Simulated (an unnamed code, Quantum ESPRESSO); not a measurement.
# Ballistic transmission: 1 layers of LiF(001) between Al(100) leads, part 2 of 4

Aim: the zero-bias transmission with pwcond for this junction: 1 layers of LiF(001) between Al(100) leads.

Quantum ESPRESSO 7.5; plane-wave DFT, PBEsol, GBRV ultrasoft pseudopotentials; cross-check by the unnamed code with PAW datasets.

So far. Step 2 (Ground state): The run needed 25 iterations to bring the estimated error under 1e-07 Ry; the largest force on any atom, held or free, is 0.51 eV/Å.

### Step 3. The open system

Level of this step: transmission by pwcond, lead and junction from one cell; plane-wave DFT, PBEsol, GBRV ultrasoft pseudopotentials (Quantum ESPRESSO).

prefixt takes both regions from one run: the lead from 0 to bdl, the scattering region from bdl to bds (units of alat). ikind = 1 puts the same lead on both sides. The program's T_tot counts both spins in a run without spin; the tables below give T per spin.

File cond.in:

```
&inputcond
  outdir = './out'
  prefixt = 'scf'
  tran_file = 'cond.dat'
  bdl = 2.8284271247
  bds = 10.0955245393
  ikind = 1
  ewind = 4.0
  epsproj = 1e-05
  nz1 = 7
  energy0 = 0.4
  denergy = -0.4
/
15
  0.00000000 0.00000000 0.01562500
  0.00000000 0.12500000 0.06250000
  0.00000000 0.25000000 0.06250000
  0.00000000 0.37500000 0.06250000
  0.00000000 0.50000000 0.03125000
  0.12500000 0.12500000 0.06250000
  0.12500000 0.25000000 0.12500000
  0.12500000 0.37500000 0.12500000
  0.12500000 0.50000000 0.06250000
  0.25000000 0.25000000 0.06250000
  0.25000000 0.37500000 0.12500000
  0.25000000 0.50000000 0.06250000
  0.37500000 0.37500000 0.06250000
  0.37500000 0.50000000 0.06250000
  0.50000000 0.50000000 0.01562500
3
```

Started as:

```bash
> OMP_NUM_THREADS=1 mpirun -n 2 pwcond.x -in cond.in > cond.out
```

What it wrote:

```text
[banner, memory and clock lines left out]
Program PWCOND v.7.5 starts

          URL

     ./out/scf.save/

     IMPORTANT: XC functional enforced from input :
     Exchange-correlation= PBESOL
                           (   1   4  10   8   0   0   0)
     Any further DFT definition will be discarded
     Please, verify this is what you really want

     Reading collected, re-writing distributed wavefunctions

===== INPUT FILE containing all the regions =====

     GEOMETRY:

     lattice parameter (alat)  =       5.3984  a.u.
     the volume                =    1588.2709 (a.u.)^3
     the cross section         =      29.1427 (a.u.)^2
     l of the unit cell        =      10.0955 (alat)
     number of atoms/cell      =           15
     number of atomic types    =            3

     crystal axes: (cart. coord. in units of alat)
               a(1) = (  1.0000  0.0000  0.0000 )
               a(2) = (  0.0000  1.0000  0.0000 )
               a(3) = (  0.0000  0.0000 10.0955 )

   Cartesian axes

     site n.     atom                  positions (alat units)
          1        Al     tau(  1)=(  0.0000  0.0000 10.0955  )
          2        Al     tau(  2)=(  0.5000  0.5000  0.7071  )
          3        Al     tau(  3)=(  0.0000  0.0000  1.4142  )
          4        Al     tau(  4)=(  0.5000  0.5000  2.1213  )
          5        Al     tau(  5)=(  0.0000  0.0000  2.8284  )
          6        Al     tau(  6)=(  0.5000  0.5000  3.5355  )
          7        F      tau(  7)=(  0.5000  0.5000  4.3407  )
          8        Li     tau(  8)=(  0.0000  0.0000  4.3407  )
          9        Al     tau(  9)=(  0.5000  0.5000  5.1458  )
         10        Al     tau( 10)=(  0.0000  0.0000  5.8529  )
         11        Al     tau( 11)=(  0.5000  0.5000  6.5600  )
         12        Al     tau( 12)=(  0.0000  0.0000  7.2671  )
         13        Al     tau( 13)=(  0.5000  0.5000  7.9742  )
         14        Al     tau( 14)=(  0.0000  0.0000  8.6813  )
         15        Al     tau( 15)=(  0.5000  0.5000  9.3884  )

     nr1s                      =           24
     nr2s                      =           24
     nr3s                      =          225
     nr1sx                     =           24
     nr2sx                     =           24
     nr3sx                     =          225
     nr1                       =           25
     nr2                       =           25
     nr3                       =          250
     nr1x                      =           25
     nr2x                      =           25
     nr3x                      =          250

 _______________________________
  Radii of nonlocal spheres:

     type       ibeta     ang. mom.          radius (alat units)
       Al         1         0                    0.3554
       Al         2         1                    0.3554
       Al         3         2                    0.3554
       F          1         0                    0.2615
       F          2         0                    0.2615
       F          3         1                    0.2615
       F          4         1                    0.2615
       Li         1         0                    0.3735
       Li         2         0                    0.3735
       Li         3         0                    0.3735
       Li         4         1                    0.3735
       Li         5         1                    0.3735
----- General information -----

--- T calc. with identical leads (ikind=1) ---

     nrx                       =           24
     nry                       =           24
     nz1                       =            7

     energy0               =         4.0E-01
     denergy               =        -4.0E-01
     nenergy               =          3
     ecut2d                =         4.0E+01
     ewind                 =         4.0E+00
     epsproj               =         1.0E-05

     number of k_|| points=   15
                       cryst. coord.
        k(    1) = (   0.0000000   0.0000000), wk =   0.0156250
        k(    2) = (   0.0000000   0.1250000), wk =   0.0625000
        k(    3) = (   0.0000000   0.2500000), wk =   0.0625000
        k(    4) = (   0.0000000   0.3750000), wk =   0.0625000
        k(    5) = (   0.0000000   0.5000000), wk =   0.0312500
        k(    6) = (   0.1250000   0.1250000), wk =   0.0625000
        k(    7) = (   0.1250000   0.2500000), wk =   0.1250000
        k(    8) = (   0.1250000   0.3750000), wk =   0.1250000
        k(    9) = (   0.1250000   0.5000000), wk =   0.0625000
        k(   10) = (   0.2500000   0.2500000), wk =   0.0625000
        k(   11) = (   0.2500000   0.3750000), wk =   0.1250000
        k(   12) = (   0.2500000   0.5000000), wk =   0.0625000
        k(   13) = (   0.3750000   0.3750000), wk =   0.0625000
        k(   14) = (   0.3750000   0.5000000), wk =   0.0625000
        k(   15) = (   0.5000000   0.5000000), wk =   0.0156250
----- Information about left/right lead -----

     nocros                   =            9
     noins                    =           27
     norb                     =           45
     norbf                    =          107
     nrz                      =           63

      iorb      type   ibeta   ang. mom.   m       position (alat)
        1        1       1        0        1   taunew(   1)=(  0.0000  0.0000  0.0000)
        2        1       2        1        1   taunew(   2)=(  0.0000  0.0000  0.0000)
        3        1       2        1        2   taunew(   3)=(  0.0000  0.0000  0.0000)
        4        1       2        1        3   taunew(   4)=(  0.0000  0.0000  0.0000)
        5        1       3        2        1   taunew(   5)=(  0.0000  0.0000  0.0000)
        6        1       3        2        2   taunew(   6)=(  0.0000  0.0000  0.0000)
        7        1       3        2        3   taunew(   7)=(  0.0000  0.0000  0.0000)
        8        1       3        2        4   taunew(   8)=(  0.0000  0.0000  0.0000)
        9        1       3        2        5   taunew(   9)=(  0.0000  0.0000  0.0000)
       10        1       1        0        1   taunew(  10)=(  0.5000  0.5000  0.7071)
       11        1       2        1        1   taunew(  11)=(  0.5000  0.5000  0.7071)
       12        1       2        1        2   taunew(  12)=(  0.5000  0.5000  0.7071)
       13        1       2        1        3   taunew(  13)=(  0.5000  0.5000  0.7071)
       14        1       3        2        1   taunew(  14)=(  0.5000  0.5000  0.7071)
       15        1       3        2        2   taunew(  15)=(  0.5000  0.5000  0.7071)
       16        1       3        2        3   taunew(  16)=(  0.5000  0.5000  0.7071)
       17        1       3        2        4   taunew(  17)=(  0.5000  0.5000  0.7071)
[...]
83        1       2        1        2   taunew(  83)=(  0.0000  0.0000  5.8529)
       84        1       2        1        3   taunew(  84)=(  0.0000  0.0000  5.8529)
       85        1       3        2        1   taunew(  85)=(  0.0000  0.0000  5.8529)
       86        1       3        2        2   taunew(  86)=(  0.0000  0.0000  5.8529)
       87        1       3        2        3   taunew(  87)=(  0.0000  0.0000  5.8529)
       88        1       3        2        4   taunew(  88)=(  0.0000  0.0000  5.8529)
       89        1       3        2        5   taunew(  89)=(  0.0000  0.0000  5.8529)
       90        1       1        0        1   taunew(  90)=(  0.5000  0.5000  6.5600)
       91        1       2        1        1   taunew(  91)=(  0.5000  0.5000  6.5600)
       92        1       2        1        2   taunew(  92)=(  0.5000  0.5000  6.5600)
       93        1       2        1        3   taunew(  93)=(  0.5000  0.5000  6.5600)
       94        1       3        2        1   taunew(  94)=(  0.5000  0.5000  6.5600)
       95        1       3        2        2   taunew(  95)=(  0.5000  0.5000  6.5600)
       96        1       3        2        3   taunew(  96)=(  0.5000  0.5000  6.5600)
       97        1       3        2        4   taunew(  97)=(  0.5000  0.5000  6.5600)
       98        1       3        2        5   taunew(  98)=(  0.5000  0.5000  6.5600)
       99        1       1        0        1   taunew(  99)=(  0.0000  0.0000  7.2671)
      100        1       2        1        1   taunew( 100)=(  0.0000  0.0000  7.2671)
      101        1       2        1        2   taunew( 101)=(  0.0000  0.0000  7.2671)
      102        1       2        1        3   taunew( 102)=(  0.0000  0.0000  7.2671)
      103        1       3        2        1   taunew( 103)=(  0.0000  0.0000  7.2671)
      104        1       3        2        2   taunew( 104)=(  0.0000  0.0000  7.2671)
      105        1       3        2        3   taunew( 105)=(  0.0000  0.0000  7.2671)
      106        1       3        2        4   taunew( 106)=(  0.0000  0.0000  7.2671)
      107        1       3        2        5   taunew( 107)=(  0.0000  0.0000  7.2671)
 ngper, shell number =           97          16
 ngper, n2d =           97          55
---  E-Ef =    0.4000000  k =    0.0000000   0.0000000
---  ie =          1  ik =          1
 Nchannels of the left tip =            1
 Right moving states:
   k1(2pi/a)   k2(2pi/a)   E-Ef (eV)
   0.2733065  -0.0000006   0.4000000
 Left moving states:
   k1(2pi/a)   k2(2pi/a)   E-Ef (eV)
  -0.2733065  -0.0000006   0.4000000

 to transmit
 Band j to band i transmissions and reflections:
    j         i     |T_ij|^2    |R_ij|^2

    1 -->     1     0.15778     0.84222
   Total T_j, R_j =    0.15778  0.84222

E-Ef(ev), T(x2 spins) =    0.4000000   0.3155660
---  E-Ef =    0.0000000  k =    0.0000000   0.0000000
---  ie =          2  ik =          1
 Nchannels of the left tip =            1
 Right moving states:
   k1(2pi/a)   k2(2pi/a)   E-Ef (eV)
   0.2299567  -0.0000006   0.0000000
 Left moving states:
   k1(2pi/a)   k2(2pi/a)   E-Ef (eV)
  -0.2299567  -0.0000006   0.0000000

 to transmit
 Band j to band i transmissions and reflections:
    j         i     |T_ij|^2    |R_ij|^2

    1 -->     1     0.14815     0.85185
   Total T_j, R_j =    0.14815  0.85185

E-Ef(ev), T(x2 spins) =    0.0000000   0.2962986
---  E-Ef =   -0.4000000  k =    0.0000000   0.0000000
---  ie =          3  ik =          1
 Nchannels of the left tip =            1
 Right moving states:
   k1(2pi/a)   k2(2pi/a)   E-Ef (eV)
   0.1849853  -0.0000006  -0.4000000
 Left moving states:
   k1(2pi/a)   k2(2pi/a)   E-Ef (eV)
  -0.1849853  -0.0000006  -0.4000000

 to transmit
 Band j to band i transmissions and reflections:
    j         i     |T_ij|^2    |R_ij|^2

    1 -->     1     0.13638     0.86362
   Total T_j, R_j =    0.13638  0.86362

E-Ef(ev), T(x2 spins) =   -0.4000000   0.2727643
 ngper, shell number =           95          47
 ngper, n2d =           95          59
[... further energies and points left out ...]
---  E-Ef =    0.4000000  k =    0.5000000   0.5000000
---  ie =          1  ik =         15
 Nchannels of the left tip =            2
 Right moving states:
   k1(2pi/a)   k2(2pi/a)   E-Ef (eV)
   0.2500118  -0.0000014   0.4000000
   0.2500118  -0.0000014   0.4000000
 Left moving states:
   k1(2pi/a)   k2(2pi/a)   E-Ef (eV)
  -0.2500118  -0.0000014   0.4000000
  -0.2500118  -0.0000014   0.4000000

 to transmit
 Band j to band i transmissions and reflections:
    j         i     |T_ij|^2    |R_ij|^2

    1 -->     1     0.02081     0.92037
    1 -->     2     0.00000     0.05882
   Total T_j, R_j =    0.02081  0.97919

    2 -->     1     0.00000     0.05882
    2 -->     2     0.02081     0.92037
   Total T_j, R_j =    0.02081  0.97919

E-Ef(ev), T(x2 spins) =    0.4000000   0.0832403
---  E-Ef =    0.0000000  k =    0.5000000   0.5000000
---  ie =          2  ik =         15
 Nchannels of the left tip =            4
 Right moving states:
   k1(2pi/a)   k2(2pi/a)   E-Ef (eV)
  -0.1301065   0.0000004   0.0000000
  -0.1346711  -0.0000003   0.0000000
   0.1711558  -0.0000015   0.0000000
   0.1711558  -0.0000015   0.0000000
 Left moving states:
   k1(2pi/a)   k2(2pi/a)   E-Ef (eV)
   0.1301065   0.0000004   0.0000000
   0.1346711  -0.0000003   0.0000000
  -0.1711558  -0.0000015   0.0000000
  -0.1711558  -0.0000015   0.0000000

 to transmit
 Band j to band i transmissions and reflections:
    j         i     |T_ij|^2    |R_ij|^2

    1 -->     1     0.01561     0.98439
    1 -->     2     0.00000     0.00000
    1 -->     3     0.00000     0.00000
    1 -->     4     0.00000     0.00000
   Total T_j, R_j =    0.01561  0.98439

    2 -->     1     0.00000     0.00000
    2 -->     2     0.00060     0.99940
    2 -->     3     0.00000     0.00000
    2 -->     4     0.00000     0.00000
   Total T_j, R_j =    0.00060  0.99940

    3 -->     1     0.00000     0.00000
    3 -->     2     0.00000     0.00000
    3 -->     3     0.01855     0.98015
    3 -->     4     0.00000     0.00129
   Total T_j, R_j =    0.01855  0.98145

    4 -->     1     0.00000     0.00000
    4 -->     2     0.00000     0.00000
    4 -->     3     0.00000     0.00129
    4 -->     4     0.01855     0.98015
   Total T_j, R_j =    0.01855  0.98145

E-Ef(ev), T(x2 spins) =    0.0000000   0.1066476
---  E-Ef =   -0.4000000  k =    0.5000000   0.5000000
---  ie =          3  ik =         15
 Nchannels of the left tip =            4
 Right moving states:
   k1(2pi/a)   k2(2pi/a)   E-Ef (eV)
   0.0865785  -0.0000015  -0.4000000
   0.0865785  -0.0000015  -0.4000000
  -0.2666178   0.0000004  -0.4000000
  -0.2694245  -0.0000002  -0.4000000
 Left moving states:
   k1(2pi/a)   k2(2pi/a)   E-Ef (eV)
  -0.0865785  -0.0000015  -0.4000000
  -0.0865785  -0.0000015  -0.4000000
   0.2666178   0.0000004  -0.4000000
   0.2694245  -0.0000002  -0.4000000

 to transmit
 Band j to band i transmissions and reflections:
    j         i     |T_ij|^2    |R_ij|^2

    1 -->     1     0.01518     0.98469
    1 -->     2     0.00000     0.00013
    1 -->     3     0.00000     0.00000
    1 -->     4     0.00000     0.00000
   Total T_j, R_j =    0.01518  0.98482

    2 -->     1     0.00000     0.00013
    2 -->     2     0.01518     0.98469
    2 -->     3     0.00000     0.00000
    2 -->     4     0.00000     0.00000
   Total T_j, R_j =    0.01518  0.98482

    3 -->     1     0.00000     0.00000
    3 -->     2     0.00000     0.00000
    3 -->     3     0.02402     0.97598
    3 -->     4     0.00000     0.00000
   Total T_j, R_j =    0.02402  0.97598

    4 -->     1     0.00000     0.00000
    4 -->     2     0.00000     0.00000
    4 -->     3     0.00000     0.00000
    4 -->     4     0.00041     0.99959
   Total T_j, R_j =    0.00041  0.99959

E-Ef(ev), T(x2 spins) =   -0.4000000   0.1096076
   T_tot     0.40000      0.20433E+00
   T_tot     0.00000      0.31659E+00
   T_tot    -0.40000      0.17416E+00

Note: The following floating-point exceptions are signalling: IEEE_UNDERFLOW_FLAG
Note: The following floating-point exceptions are signalling: IEEE_UNDERFLOW_FLAG
```

Numbers from this step:

| Property | Result |
| --- | --- |
| lead channels at the Fermi level, one spin | 1.703 |
| transmission at the Fermi level, one spin | 0.1583 |
| conductance | 0.1583 G₀ |

Per spin; mean over the k mesh across the current. Table of open channels, zone mean by energy, zero at the Fermi level:

```
energy (eV)  open channels, zone mean
     -0.400                      1.52
      0.000                      1.70
      0.400                      1.86
```

Per spin; mean over the k mesh across the current. The transmission, zone mean by energy, zero at the Fermi level:

```
energy (eV)  transmission, zone mean
     -0.400                   0.0871
      0.000                    0.158
      0.400                    0.102
```

At 0.000 eV; k in fractions of b1, b2. Transmission by k point:

```
   k1     k2   weight         t  channels
    0      0  0.01562    0.1481         1
    0  0.125   0.0625    0.1168         1
    0   0.25   0.0625   0.08853         2
    0  0.375   0.0625     0.217         1
    0    0.5  0.03125    0.3611         2
0.125  0.125   0.0625   0.08775         1
0.125   0.25    0.125   0.03578         2
0.125  0.375    0.125    0.4738         1
0.125    0.5   0.0625    0.2852         2
 0.25   0.25   0.0625  0.002925         1
 0.25  0.375    0.125    0.1071         2
 0.25    0.5   0.0625    0.1368         2
0.375  0.375   0.0625    0.1005         3
0.375    0.5   0.0625   0.03304         2
  0.5    0.5  0.01562   0.05332         4
```

At no point does T exceed the number of channels.

[end of part 2 of 4]

[Logs are printed without paths, hosts, clocks, repeated set-up lines and the standing remarks that a program may print on its own settings, such as how far it seeks lower states.]

[Hosts, paths, dates, database ids (printed as entryN), source tags and the programs' standing remarks are cut or masked in the printed files.]

[Maps of the electrostatic potential energy from the unnamed code leave out the sawtooth potential of an applied field or a dipole correction, so their vacuum need not be flat; planar profiles and work functions include it.]
